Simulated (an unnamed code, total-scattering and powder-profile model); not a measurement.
# Cell from a noisy scan: Cd3Mo

Simulated profile: kinematic lines, pseudo-Voigt shape with a Gaussian part from the instrument and a Lorentzian part 0.9λ/(D cos θ) + 4ε tan θ from the sample; no absorption or asymmetry.

Set-up: X-rays of λ = 0.8266 Å; 2° to 40° in steps of 0.003°; instrument width H² = U tan²θ + V tan θ + W with U = 0.00189, V = -5.89e-05, W = 0.000193 deg²; strongest peak 10000 counts, Poisson noise, background 0.5 % of it at low angle. The phase is pure Cd3Mo. The structure is made up (other elements in a known structure type) and was relaxed with DFT (PBE) in that symmetry; it need not be stable. Peaks picked from the smoothed scan:

| 2θ (°) | height | FWHM (°) |
| --- | --- | --- |
| 19.295 | 100.0 | 0.056 |
| 21.280 | 18.7 | 0.056 |
| 22.817 | 29.6 | 0.057 |
| 31.398 | 19.0 | 0.064 |
| 32.491 | 8.3 | 0.064 |
| 36.151 | 11.0 | 0.067 |
| 38.064 | 17.6 | 0.069 |
| 39.169 | 8.0 | 0.068 |

Picked widths are read at half the prominence, so those of peaks with close neighbours or at the end of the range are artefacts.

**Task.** Index the well-separated peaks and refine the cell.

On tetragonal axes (1/d² = (h² + k²)/a² + l²/c²) the peaks free of neighbours at other d are 19.295° = 112, 21.280° = 004, 22.817° = 200, 31.398° = 204, 32.491° = 220, 36.151° = 116, 38.064° = 312, 39.169° = 224. Least squares on the picked positions gives a = 4.1788 Å, c = 8.9538 Å, r.m.s. 0.0008° in 2θ.

The simulation used a = 4.1788 Å, c = 8.9539 Å in I4/mmm, with crystallites of 100 nm and microstrain 0.0002; 9 lines above 0.2 % of the strongest lie in the range and 8 maxima were picked. The fitted edges miss the true ones by up to 0.0001 Å.

All indices obey h+k+l=2n, so the lattice is body-centred (I). The space group sets no further condition on zones or rows. Absences alone leave I4, I-4, I4/m, I422, I4mm, I-4m2, I-42m and I4/mmm; intensities must choose among them. The listed lines don't settle it: they also obey conditions that the true group lacks (for one, 0kl: l=2n; hk0: k=2n; hhl: 2h+l=4n), since the lines that break them are weak, overlapped or out of range. Groups such as I4_1/acd, I4_1cd, I4_1/amd, I4_1md, I-42d, I4cm, I-4c2 and I4/mcm, each with conditions of its own, can't be excluded from this list.

The run (unnamed code, cell relaxation, PBE, Cd3Mo, 4 atoms, k-mesh 9×9×9, cutoff 420 eV) took 21 s on 4 threads of Arm Neoverse V1, shared host.

[A formula made up here can match a known compound.]
